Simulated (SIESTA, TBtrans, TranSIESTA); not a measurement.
# Transport through N2 in line between two Zr chains (relaxed at zero bias, lead layers held)

Which level of theory is enough for the transmission of N2 in line between two Zr chains (relaxed at zero bias, lead layers held)? The current runs along the third cell vector; the first and last atoms are layers of the leads.

Calculated with SIESTA 5.4.2, TranSIESTA 5.4.2 and TBtrans 5.4.2; PBE, numerical atomic orbitals (DZP), PseudoDojo norm-conserving files converted to PSML; other levels are named step by step, in the first sound run; inputs show where later runs differ.

### Step 1. The starting structure

The cell holds 12 atoms: 10 Zr and 2 N. Its edges and angles: a = 9.000 Å, b = 9.000 Å, c = 28.152 Å, α = 90.0°, β = 90.0°, γ = 90.0°. Regions: left electrode layer, 3 atoms (3 Zr); scattering region, 6 atoms (4 Zr and 2 N); right electrode layer, 3 atoms (3 Zr). Vacuum lies along a and b. The structure's axis is c.

### Step 2. Relaxing the channel

Contact distances set the coupling to the leads, so they are relaxed before any transport step; the lead layers are held so that they stay copies of the electrode cell.

RELAX.fdf

```
SystemLabel RELAX
NumberOfAtoms 12
NumberOfSpecies 2
%block ChemicalSpeciesLabel
  1 40 Zr
  2 7 N
%endblock ChemicalSpeciesLabel
LatticeConstant 1.0 Ang
%block LatticeVectors
  9.000000 0.000000 0.000000
  0.000000 9.000000 0.000000
  0.000000 0.000000 28.152200
%endblock LatticeVectors
AtomicCoordinatesFormat Ang
%block AtomicCoordinatesAndAtomicSpecies
  4.500000 4.500000 1.300000 1
  4.500000 4.500000 3.900000 1
  4.500000 4.500000 6.500000 1
  4.500000 4.500000 9.100000 1
  4.500000 4.500000 11.700000 1
  4.500000 4.500000 13.506100 2
  4.500000 4.500000 14.646100 2
  4.500000 4.500000 16.452200 1
  4.500000 4.500000 19.052200 1
  4.500000 4.500000 21.652200 1
  4.500000 4.500000 24.252200 1
  4.500000 4.500000 26.852200 1
%endblock AtomicCoordinatesAndAtomicSpecies
XC.Functional GGA
XC.Authors PBE
PAO.BasisSize DZP
PAO.EnergyShift 0.01 Ry
PAO.SplitNorm 0.15
Mesh.Cutoff 300 Ry
ElectronicTemperature 800 K
Spin non-polarized
MaxSCFIterations 100
SCF.MustConverge false
SCF.DM.Tolerance 0.0002
SCF.H.Tolerance 0.002 eV
SCF.Mixer.Method Pulay
SCF.Mixer.Weight 0.1
SCF.Mixer.History 10
WriteMullikenPop 1
%block kgrid.MonkhorstPack
  1 0 0 0.0
  0 1 0 0.0
  0 0 4 0.0
%endblock kgrid.MonkhorstPack
MD.TypeOfRun Broyden
MD.Steps 40
MD.MaxForceTol 0.05 eV/Ang
MD.MaxDispl 0.15 Ang
Geometry.Must.Converge false
WriteForces true
WriteMDXmol true
%block Geometry.Constraints
  atom [1 -- 3]
  atom [10 -- 12]
%endblock Geometry.Constraints
```

On the command line:

```console
OMP_NUM_THREADS=1 mpirun -n 2 siesta RELAX.fdf > relax.out
```

Output:

```text
[set-up: chosen lines alone; mixer, timer, moment and ruler lines and repeats of a warning are left out throughout]
                           *  WELCOME TO SIESTA  *
reinit: Reading from file RELAX.fdf
reinit: System Label: RELAX
Semicore shell(s) with  8 electrons included in the valence for Zr
%block PAO.Basis                 # Define Basis set
# WARNING: This information might be incomplete!
Zr                    5                    # Species label, number of l-shells
 n=4   0   1                         # n, l, Nzeta
   3.170
   1.000
 n=5   0   2                         # n, l, Nzeta
   7.890      5.955
   1.000      1.000
 n=4   1   1                         # n, l, Nzeta
   3.633
   1.000
 n=5   1   1                         # n, l, Nzeta
   7.890
   1.000
 n=4   2   2                         # n, l, Nzeta
   6.204      4.343
   1.000      1.000
N                     2                    # Species label, number of l-shells
 n=2   0   2                         # n, l, Nzeta
   3.944      2.617
   1.000      1.000
 n=2   1   2 P   1                   # n, l, Nzeta, Polarization, NzetaPol
   4.781      3.167
   1.000      1.000
%endblock PAO.Basis
siesta: System type = chain
initatomlists: Number of atoms, orbitals, and projectors:     12   216   196
redata: Spin configuration                          = none
redata: Mesh Cutoff                                 =   300.0000 Ry
redata: Max. number of SCF Iter                     =      100
Total number of electrons:   130.000000
siesta: k-grid: Number of k-points = 3
  [ 1 -- 3 ]
  [ 10 -- 12 ]
                        Begin Broyden opt. move =      0
Attempting to read DM from file... Failed...
InitMesh: MESH = 96 x 96 x 300 = 2764800
InitMesh: Mesh cutoff (required, used) =   300.000   313.848 Ry
[...]
iscf     Eharris(eV)        E_KS(eV)     FreeEng(eV)     dDmax    Ef(eV) dHmax(eV)
   scf:    1   -14220.099887   -14276.108465   -14276.350518  1.025309 -3.302473 17.542387
   scf:    2   -14289.069286   -14284.242661   -14284.481599  0.185239 -3.197974  6.139333
   scf:    3   -14280.029293   -14284.789212   -14284.998083  0.200200 -3.080947  7.039495
   scf:    4   -14286.747606   -14287.481779   -14287.717144  0.102426 -3.019309  1.887203
   scf:    5   -14287.634638   -14287.782480   -14288.071680  0.084557 -2.930296  1.929434
   scf:    6   -14287.011528   -14287.810367   -14288.224323  0.063930 -2.873954  2.294331
   scf:    7   -14286.197793   -14287.686233   -14288.190551  0.066428 -2.842401  2.426454
   scf:    8   -14277.048962   -14285.117622   -14285.620790  0.133139 -2.879965  6.167358
   scf:    9   -14288.951622   -14287.963881   -14288.480208  0.084525 -2.860414  1.201564
   scf:   10   -14287.891557   -14288.019720   -14288.558194  0.025714 -2.867047  0.835371
   scf:   11   -14288.004596   -14288.050742   -14288.618262  0.023308 -2.869489  0.336424
   scf:   12   -14288.055611   -14288.061631   -14288.618995  0.008493 -2.870203  0.224417
[... 213 or more further cycles, with the geometry moves between them ...]
   scf:    9   -14289.297563   -14289.297704   -14289.881786  0.000187 -2.900149  0.006558
   scf:   10   -14289.297677   -14289.297691   -14289.881788  0.000065 -2.900176  0.003764
   scf:   11   -14289.297724   -14289.297708   -14289.881790  0.000042 -2.900162  0.001228
SCF Convergence by DM+H criterion
max |DM_out - DM_in|         :     0.0000420825
max |H_out - H_in|      (eV) :     0.0012282437
SCF cycle converged after 11 iterations
[...]
siesta: E_KS(eV) =           -14289.2977
[...]
Max    0.142965    constrained
[...]
Begin Broyden opt. move =     14
[...]
InitMesh: MESH = 96 x 96 x 300 = 2764800
InitMesh: Mesh cutoff (required, used) =   300.000   313.848 Ry
[...]
iscf     Eharris(eV)        E_KS(eV)     FreeEng(eV)     dDmax    Ef(eV) dHmax(eV)
   scf:    1   -14289.257716   -14289.286294   -14289.869583  0.006635 -2.899020  0.481098
   scf:    2   -14172.647981   -14250.642991   -14251.190219  0.421402 -2.976443 21.923142
   scf:    3   -14289.075820   -14289.292538   -14289.876567  0.421926 -2.900260  0.282083
   scf:    4   -14289.299981   -14289.298283   -14289.881791  0.003931 -2.900072  0.052874
   scf:    5   -14289.297337   -14289.298017   -14289.881698  0.001118 -2.900296  0.052610
   scf:    6   -14289.298219   -14289.298244   -14289.881940  0.000848 -2.900320  0.004221
   scf:    7   -14289.298180   -14289.298213   -14289.881941  0.000140 -2.900410  0.004344
   scf:    8   -14289.298150   -14289.298182   -14289.881943  0.000082 -2.900478  0.002973
   scf:    9   -14289.297920   -14289.298052   -14289.881944  0.000199 -2.900740  0.001958
SCF Convergence by DM+H criterion
max |DM_out - DM_in|         :     0.0001994960
max |H_out - H_in|      (eV) :     0.0019577290
SCF cycle converged after 9 iterations
[...]
siesta: E_KS(eV) =           -14289.2981
[...]
Max    0.044205    constrained
[...]
outcoor: Relaxed atomic coordinates (Ang):
[...]
siesta: Final energy (eV):
siesta:  Band Struct. =   -3143.167961
siesta:       Kinetic =    4372.095509
siesta:       Hartree =    9884.992474
siesta:         Edftu =       0.000000
siesta:       Eso     =       0.000000
siesta:    Ext. field =       0.000000
siesta:         Exch. =   -2675.083287
siesta:         Corr. =    -201.262584
siesta:     Bulk bias =       0.000000
siesta:   Exch.-corr. =   -2876.345870
siesta:  Ion-electron =  -24865.590500
siesta:       Ion-ion =    -804.449665
siesta:       Ekinion =       0.000000
siesta: D3 dispersion =       0.000000
siesta:         Total =  -14289.298052
siesta:         Fermi =      -2.900740
siesta: Atomic forces (eV/Ang):
siesta:      1   -0.000000   -0.000000   -0.233913
siesta:      2    0.000000    0.000000    0.177386
siesta:      3   -0.000000   -0.000000   -0.993571
siesta:      4   -0.000000   -0.000000   -0.003692
siesta:      5    0.000000   -0.000000   -0.002665
siesta:      6    0.000000   -0.000000   -0.044205
siesta:      7   -0.000000   -0.000000    0.044129
siesta:      8    0.000000    0.000000    0.002619
siesta:      9   -0.000000   -0.000000    0.003884
siesta:     10   -0.000000    0.000000    0.993752
siesta:     11    0.000000    0.000000   -0.177623
siesta:     12    0.000000    0.000000    0.233984
siesta: ----------------------------------------
siesta:    Tot   -0.000000   -0.000000    0.000084
[...]
WARNING: BASIS_ENTHALPY and BASIS_HARRIS_ENTHALPY files are deprecated. They will be removed in future releases.
[...]
Mulliken Atomic Populations:
Atom #   charge [q] valence [e]  Species
     1    -0.014367   12.014367  Zr
     2     0.050896   11.949104  Zr
     3    -0.018734   12.018734  Zr
     4    -0.026096   12.026096  Zr
     5     0.141655   11.858345  Zr
     6    -0.133351    5.133351  N
     7    -0.133354    5.133354  N
     8     0.141651   11.858349  Zr
     9    -0.026123   12.026123  Zr
    10    -0.018711   12.018711  Zr
    11     0.050887   11.949113  Zr
    12    -0.014352   12.014352  Zr
--------------------
 Total    -0.000000
[...]
Job completed
Job completed
```

The job ended after 6.3 min (2 MPI ranks of Arm Neoverse V2, shared host; peak memory 0.8 GiB).

Step by step:

```csv
step,energy less that of the first step (eV)
1,0.0000
2,0.1487
3,-1.0450
4,-1.1148
5,-1.1637
6,-1.1569
7,-1.1048
8,-0.9714
9,-0.6609
10,-0.1507
11,-0.8618
12,-1.2252
13,-1.2249
14,-1.2253
```

The atoms that moved most (Å):

| atom | dx | dy | dz | length |
| --- | --- | --- | --- | --- |
| Zr8 | 0.000 | 0.000 | 0.198 | 0.198 |
| Zr5 | 0.000 | 0.000 | -0.198 | 0.198 |
| Zr4 | 0.000 | 0.000 | -0.097 | 0.097 |
| Zr9 | 0.000 | 0.000 | 0.097 | 0.097 |
| N7 | 0.000 | 0.000 | 0.046 | 0.046 |
| N6 | 0.000 | 0.000 | -0.046 | 0.046 |

Final coordinates:

```xyz
12
Lattice="9.0000 0.0000 0.0000 0.0000 9.0000 0.0000 0.0000 0.0000 28.1522" Properties=species:S:1:pos:R:3
Zr    4.5000    4.5000    1.3000
Zr    4.5000    4.5000    3.9000
Zr    4.5000    4.5000    6.5000
Zr    4.5000    4.5000    9.0026
Zr    4.5000    4.5000   11.5017
N     4.5000    4.5000   13.4597
N     4.5000    4.5000   14.6926
Zr    4.5000    4.5000   16.6505
Zr    4.5000    4.5000   19.1496
Zr    4.5000    4.5000   21.6522
Zr    4.5000    4.5000   24.2522
Zr    4.5000    4.5000   26.8522
```

Numbers from this step:

- free energy: -14289.8819 eV
- Fermi energy: -2.901 eV
- orbitals: 216
- largest force component on a free atom: 0.04421 eV/Å
- geometry steps: 15

The path lists 14 of the run's 15 geometries; the energy of the last one is missing from the table. From the first geometry to the last the energy changes by -1.23 eV.

### Step 3. One principal layer of the lead

This step: PBE, numerical atomic orbitals (DZP), PseudoDojo norm-conserving files converted to PSML; periodic bulk run (SIESTA 5.4.2).

System of this step: principal layer of the lead. The cell holds 3 atoms: 3 Zr. Its edges and angles: a = 9.000 Å, b = 9.000 Å, c = 7.800 Å, α = 90.0°, β = 90.0°, γ = 90.0°. Vacuum lies along a and b. The structure's axis is c.

First the electrode alone: a periodic run of one principal layer, saved for the self-energies. Its Fermi level is the reference for all that follows.

ELEC.fdf

```
SystemLabel ELEC
NumberOfAtoms 3
NumberOfSpecies 2
%block ChemicalSpeciesLabel
  1 40 Zr
  2 7 N
%endblock ChemicalSpeciesLabel
LatticeConstant 1.0 Ang
%block LatticeVectors
  9.000000 0.000000 0.000000
  0.000000 9.000000 0.000000
  0.000000 0.000000 7.800000
%endblock LatticeVectors
AtomicCoordinatesFormat Ang
%block AtomicCoordinatesAndAtomicSpecies
  4.500000 4.500000 1.300000 1
  4.500000 4.500000 3.900000 1
  4.500000 4.500000 6.500000 1
%endblock AtomicCoordinatesAndAtomicSpecies
XC.Functional GGA
XC.Authors PBE
PAO.BasisSize DZP
PAO.EnergyShift 0.01 Ry
PAO.SplitNorm 0.15
Mesh.Cutoff 300 Ry
ElectronicTemperature 300 K
Spin non-polarized
MaxSCFIterations 200
SCF.MustConverge true
SCF.DM.Tolerance 0.0001
SCF.H.Tolerance 0.001 eV
SCF.Mixer.Method Pulay
SCF.Mixer.Weight 0.1
SCF.Mixer.History 10
WriteMullikenPop 1
%block kgrid.MonkhorstPack
  1 0 0 0.0
  0 1 0 0.0
  0 0 40 0.0
%endblock kgrid.MonkhorstPack
Diag.ParallelOverK true
TS.HS.Save true
```

On the command line:

```console
OMP_NUM_THREADS=1 mpirun -n 2 siesta ELEC.fdf > dzp.lead.out
```

Output:

```text
[set-up: chosen lines alone; mixer, timer, moment and ruler lines and repeats of a warning are left out throughout]
                           *  WELCOME TO SIESTA  *
reinit: Reading from file ELEC.fdf
reinit: System Label: ELEC
Semicore shell(s) with  8 electrons included in the valence for Zr
%block PAO.Basis                 # Define Basis set
# WARNING: This information might be incomplete!
Zr                    5                    # Species label, number of l-shells
 n=4   0   1                         # n, l, Nzeta
   3.170
   1.000
 n=5   0   2                         # n, l, Nzeta
   7.890      5.955
   1.000      1.000
 n=4   1   1                         # n, l, Nzeta
   3.633
   1.000
 n=5   1   1                         # n, l, Nzeta
   7.890
   1.000
 n=4   2   2                         # n, l, Nzeta
   6.204      4.343
   1.000      1.000
N                     2                    # Species label, number of l-shells
 n=2   0   2                         # n, l, Nzeta
   3.944      2.617
   1.000      1.000
 n=2   1   2 P   1                   # n, l, Nzeta, Polarization, NzetaPol
   4.781      3.167
   1.000      1.000
%endblock PAO.Basis
siesta: System type = chain
initatomlists: Number of atoms, orbitals, and projectors:      3    57    54
redata: Spin configuration                          = none
redata: Mesh Cutoff                                 =   300.0000 Ry
redata: Max. number of SCF Iter                     =      200
Total number of electrons:    36.000000
siesta: k-grid: Number of k-points = 21
Attempting to read DM from file... Failed...
InitMesh: MESH = 96 x 96 x 90 = 829440
InitMesh: Mesh cutoff (required, used) =   300.000   314.456 Ry
[...]
iscf     Eharris(eV)        E_KS(eV)     FreeEng(eV)     dDmax    Ef(eV) dHmax(eV)
   scf:    1    -4108.007036    -4117.091171    -4117.099062  0.938818 -3.288448  2.152789
   scf:    2    -4117.348106    -4117.222335    -4117.230638  0.046753 -3.170708  1.726865
   scf:    3    -4117.767401    -4117.544252    -4117.561677  0.177931 -2.726717  0.687286
   scf:    4    -4117.620935    -4117.599211    -4117.631717  0.093844 -2.964942  0.639944
   scf:    5    -4117.580944    -4117.607865    -4117.646894  0.062829 -2.809660  0.234679
   scf:    6    -4117.603913    -4117.606695    -4117.646028  0.025778 -2.877001  0.216577
   scf:    7    -4117.634339    -4117.623918    -4117.659383  0.046415 -2.785850  0.037958
   scf:    8    -4117.623795    -4117.623875    -4117.658997  0.003507 -2.781719  0.049885
   scf:    9    -4117.623429    -4117.623730    -4117.659590  0.007317 -2.797832  0.008909
   scf:   10    -4117.623373    -4117.623557    -4117.659614  0.001993 -2.800805  0.006527
mix: Pulay -- inversion failed, > SVD [rank/size] 5 / 9
   scf:   11    -4117.623592    -4117.623575    -4117.659616  0.000318 -2.799973  0.003526
   scf:   12    -4117.623632    -4117.623603    -4117.659616  0.000521 -2.798735  0.000891
   scf:   13    -4117.623574    -4117.623589    -4117.659617  0.000154 -2.799069  0.000178
   scf:   14    -4117.623587    -4117.623588    -4117.659617  0.000020 -2.799041  0.000079
SCF Convergence by DM+H criterion
max |DM_out - DM_in|         :     0.0000197016
max |H_out - H_in|      (eV) :     0.0000788351
SCF cycle converged after 14 iterations
[...]
siesta: E_KS(eV) =            -4117.6236
[...]
Max    0.000000    constrained
[...]
siesta: Final energy (eV):
siesta:  Band Struct. =    -901.240893
siesta:       Kinetic =    1196.121835
siesta:       Hartree =    2708.369058
siesta:         Edftu =       0.000000
siesta:       Eso     =       0.000000
siesta:    Ext. field =       0.000000
siesta:         Exch. =    -756.075036
siesta:         Corr. =     -56.779935
siesta:     Bulk bias =       0.000000
siesta:   Exch.-corr. =    -812.854972
siesta:  Ion-electron =   -6843.706411
siesta:       Ion-ion =    -365.553098
siesta:       Ekinion =       0.000000
siesta: D3 dispersion =       0.000000
siesta:         Total =   -4117.623588
siesta:         Fermi =      -2.799041
[...]
WARNING: BASIS_ENTHALPY and BASIS_HARRIS_ENTHALPY files are deprecated. They will be removed in future releases.
[...]
Mulliken Atomic Populations:
Atom #   charge [q] valence [e]  Species
     1    -0.000000   12.000000  Zr
     2     0.000000   12.000000  Zr
     3     0.000000   12.000000  Zr
--------------------
 Total     0.000000
[...]
Job completed
Job completed
```

Wall time 8 s (2 MPI ranks); peak memory 0.47 GiB.

This step gave:

```
free energy                                    : -4117.6596 eV
Fermi energy                                   : -2.799 eV
orbitals                                       : 57
largest coupling past the next principal layer : 0 eV
```

SIESTA lists orbital radii in bohr. The longest on the lead's atoms, 7.89 bohr, is 4.18 Å, so two such orbitals overlap up to 8.35 Å; the nearest atoms of layers two apart are 10.40 Å apart. The projectors of the pseudopotentials let the Hamiltonian reach a little farther than the overlap.

A principal layer may touch only the next one. The stored Hamiltonian has no element past the next layer.

[end of part 1 of 4]

[Logs are printed without paths, hosts, clocks, repeated set-up lines and the standing remarks that a program may print on its own settings, such as how far it seeks lower states.]

[Hosts, paths, dates, database ids (printed as entryN), source tags and the programs' standing remarks are cut or masked in the printed files.]

[The hand estimate by Mott's formula is printed only where it lies within 25 % of the full integral.]
